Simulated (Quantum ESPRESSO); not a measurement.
# Direct Zener tunnelling in zinc-blende ZnS along [001]: Kane's exponent and the transmission at 7.3 MV/cm

## Problem

In a tunnel diode or tunnel transistor, a strong field tilts the bands until valence electrons can pass through the gap into the conduction band. The same process sets a limit to the field that an insulating layer can bear without leaking. Zinc-blende ZnS has a wide gap, and the gap is direct: both edges lie at the zone centre, so an electron can cross without help from a phonon.

Consider a uniform field along the cube axis [001] and an electron with zero momentum parallel to the junction. The gap, and one propagating state near each edge, come from a density-functional calculation in the local density approximation (LDA).

| quantity | symbol | value | unit | origin |
| --- | --- | --- | --- | --- |
| gap between the two band edges, from the levels of the ground-state run; both lie at this parallel wavevector | $E_g$ | 1.937 | eV | computed [1] |
| energy above the conduction edge of a propagating state of the lightest conduction band | $\delta_c$ | 0.1027 | eV | computed [2] |
| its wavevector along the normal, counted from the extremum at the zone centre | $k_c$ | 0.06699 | 1/Å | computed [2] |
| energy below the valence edge of a propagating state of the lightest valence band | $\delta_v$ | 0.1700 | eV | computed [2] |
| its wavevector along the normal, counted from the extremum at the zone centre | $k_v$ | 0.09092 | 1/Å | computed [2] |
| field in the junction | $F$ | 7.3 | MV/cm | chosen condition |

[1] Computed: Quantum ESPRESSO 7.5, plane-wave DFT, LDA, GBRV ultrasoft pseudopotentials.

[2] Computed: Quantum ESPRESSO 7.5, complex band structure by pwcond; plane-wave DFT, LDA, GBRV ultrasoft pseudopotentials.

Constants: $\hbar^2/2m_0$ = 3.81 eV Å².

Inside the gap, the same calculation gives an evanescent branch with decay constant $\kappa$, which joins the two edges:

The computed evanescent branch across the gap (computed: Quantum ESPRESSO 7.5, complex band structure by pwcond; plane-wave DFT, LDA, GBRV ultrasoft pseudopotentials):

| E above the valence edge (eV) | κ (1/Å) |
| --- | --- |
| 0.1700 | 0.08300 |
| 0.3400 | 0.1110 |
| 0.5100 | 0.1280 |
| 0.6800 | 0.1380 |
| 0.8500 | 0.1430 |
| 1.020 | 0.1430 |
| 1.190 | 0.1390 |
| 1.360 | 0.1300 |
| 1.530 | 0.1160 |
| 1.700 | 0.09300 |
| 1.870 | 0.05200 |

1. Find the two edge masses and the reduced mass.
2. Find the area under the two-band loop $\kappa(E)$, and from it Kane's field $B$ in $T=e^{-B/F}$.
3. How far does the electron tunnel at the chosen field, and with what probability does it cross?
4. Integrate the tabulated branch and judge the two-band model against it.
5. Which input limits the accuracy, and how does the result scale with it?

## From the tilted gap to Kane's law

In the WKB approximation, with the prefactor set to one, the transmission is $T=\exp(-2\int\kappa\,dz)$. In a uniform field an electron of fixed energy moves through the gap at the rate $dz=dE/eF$, where $E$ is its energy above the local valence edge. Hence

$$T=\exp\left(-\frac{2}{eF}\int_0^{E_g}\kappa\,dE\right).$$

The band model enters through $\kappa(E)$. Two coupled bands with like masses give a symmetric loop,

$$\frac{\hbar^2\kappa^2}{2m}=\frac{E(E_g-E)}{E_g},\qquad m=2m_r,\qquad \frac{1}{m_r}=\frac{1}{m_c}+\frac{1}{m_v}.$$

The integral of $\sqrt{E(E_g-E)}$ over the gap is the area of a half disc of radius $E_g/2$, which is $\pi E_g^2/8$. This yields

$$T=e^{-B/F},\qquad B=\frac{\pi\sqrt{m_r}\,E_g^{3/2}}{2\hbar e}.$$

Outside the gap, at an energy $\delta$ beyond an edge, the same dispersion reads $\delta(1+\delta/E_g)=\hbar^2k^2/2m$. It turns one propagating state into an edge mass.

## Masses at the edges

With masses in units of the free-electron mass $m_0$,

$$m_c=\frac{(\hbar^2/2m_0)\,k_c^2}{\delta_c(1+\delta_c/E_g)}=\frac{3.81\ \text{eV Å}^2\times(0.06699\ \text{Å}^{-1})^2}{0.1027\ \text{eV}\times(1+0.1027/1.937)}=0.1581,$$

$$m_v=\frac{3.81\ \text{eV Å}^2\times(0.09092\ \text{Å}^{-1})^2}{0.1700\ \text{eV}\times(1+0.1700/1.937)}=0.1703.$$

The masses are alike, as the symmetric loop assumes. The reduced mass is

$$m_r=\frac{0.1581\times0.1703}{0.1581+0.1703}=0.08199.$$

## Area of the loop and Kane's field

$$I=\frac{\pi}{8}\sqrt{\frac{2m_r}{\hbar^2/2m_0}}\;E_g^{3/2}=\frac{\pi}{8}\sqrt{\frac{2\times0.08199}{3.81\ \text{eV Å}^2}}\;(1.937\ \text{eV})^{3/2}=0.2196\ \text{eV/Å}.$$

Dividing by the electron charge turns eV/Å into V/Å, and 1 V/Å is 100 MV/cm:

$$B=\frac{2I}{e}=2\times0.2196\times100\ \text{MV/cm}=43.92\ \text{MV/cm}.$$

## Crossing the gap

The tunnelling distance at the chosen field is

$$w=\frac{E_g}{eF}=\frac{1.937\ \text{V}}{7.3\ \text{MV/cm}}\times100\ \frac{\text{MV/cm}}{\text{V/Å}}=26.5\ \text{Å},$$

about five cube edges of 5.368 Å. The transmission is

$$T=\exp\left(-\frac{43.92}{7.3}\right)=0.00244.$$

Within the LDA band structure, about one attempt in four hundred succeeds. The field matters greatly: lowering it by a tenth nearly halves $T$. At roughly 1 MV/cm, a more usual field for a tunnel junction, the exponent is about 44 and $T$ falls to roughly $10^{-19}$.

## The area under the computed branch

Trapezoids between neighbouring points of the tabulated branch give the area from 0.1700 to 1.870 eV. Between each edge and its nearest point, $\kappa$ rises as a square root, so the end piece is two thirds of $\kappa$ at that point times its distance from the edge. The sum is $I_{\text{ref}}=0.2172$ eV/Å. Doubling it gives the reference for $B$, and the same exponential gives the reference for $T$.

| step | symbol | value | unit |
| --- | --- | --- | --- |
| conduction mass at the edge | $m_c$ | 0.1581 | m₀ |
| valence mass at the edge | $m_v$ | 0.1703 | m₀ |
| reduced mass | $m_r$ | 0.08199 | m₀ |
| area under the model loop | $I$ | 0.2196 | eV/Å |
| Kane's field, with 1 V/Å = 100 MV/cm | $B$ | 43.92 | MV/cm |
| tunnelling distance | $w$ | 26.5 | Å |
| transmission | $T$ | 0.00244 | – |
| area under the computed loop | $I_{ref}$ | 0.2172 | eV/Å |

| quantity | by hand | reference | unit | hand value less reference |
| --- | --- | --- | --- | --- |
| Kane's field B; reference: twice the area under the computed loop | 43.92 | 43.44 (a) | MV/cm | +0.48 (+1.1 %) |
| transmission at the chosen field; reference: WKB over the computed loop | 0.00244 | 0.00260 (a) | – | −1.6×10⁻⁴ (−6.2 %) |

(a) Full calculation, as in [2].

The two areas differ by 0.0024 eV/Å, and much of this belongs to the reference. Chords lie below an arch, so trapezoids lose area, by about $h^2/12$ times the fall in slope for a step $h$. Here $h=0.17$ eV. If $\kappa$ follows the model's shape, its slope falls from about $+0.2$ to $-0.4$ Å⁻¹ eV⁻¹ between the outer points, so the loss is about 0.0014 eV/Å. The remainder is a small difference in shape: the computed branch lies slightly above the model loop near the valence edge and slightly below it in the conduction half of the gap. The two values of $B$ agree to about one per cent. The larger percentage in $T$ is the same difference multiplied by $B/F$, which is about 6.

This agreement is a test of how well the two-band law bridges the gap between known edges. The masses come from the same band structure as the loop, and the crystal was chosen from cases in which the real and evanescent branches join smoothly, which favours a close result.

## The gap limits the accuracy

The LDA gap is too small. For wide-gap compounds of this family it is often only about half the measured gap or less, and the reference shares this error. At fixed masses $B$ grows as $E_g^{3/2}$, but the masses also depend on the gap. If two bands are coupled by a term $Pk$, their energies obey $E(E-E_g)=P^2k^2$. Comparison with the dispersion above gives $m=\hbar^2E_g/2P^2$. At fixed coupling $P$ the mass is thus proportional to the gap, and

$$B\propto\sqrt{m_r}\,E_g^{3/2}\propto E_g^2.$$

Doubling the gap, as a round measure of the doubt, raises the exponent from about 6 to about 17 with the masses held, or to about 24 with the coupling held. The transmission then drops to roughly $10^{-7}$ or $10^{-10}$. For a real ZnS junction the computed one in four hundred is therefore far too high as an estimate of direct tunnelling, even though the band model itself works well.

A device current also needs a prefactor and a sum over parallel momenta. Parallel momentum widens the effective gap and reduces the transmission. In a real junction the field varies along the path, and traps in the gap can open an easier route than the direct one.

Measured cost of this study's runs, whether or not they are used above (LDA, ZnS, 4 atoms), all on 2 MPI ranks of Intel Xeon 6975P-C (Granite Rapids), shared host:

| program | run | k-mesh | cutoff | wall time |
| --- | --- | --- | --- | --- |
| Quantum ESPRESSO's pw.x | SCF | 6×6×6 | 40 Ry | 25 s |
| Quantum ESPRESSO's pwcond.x | complex bands | – | – | 4.5 min |

Each time is that of one step. Some steps read the files of earlier runs, which need not all be listed here.
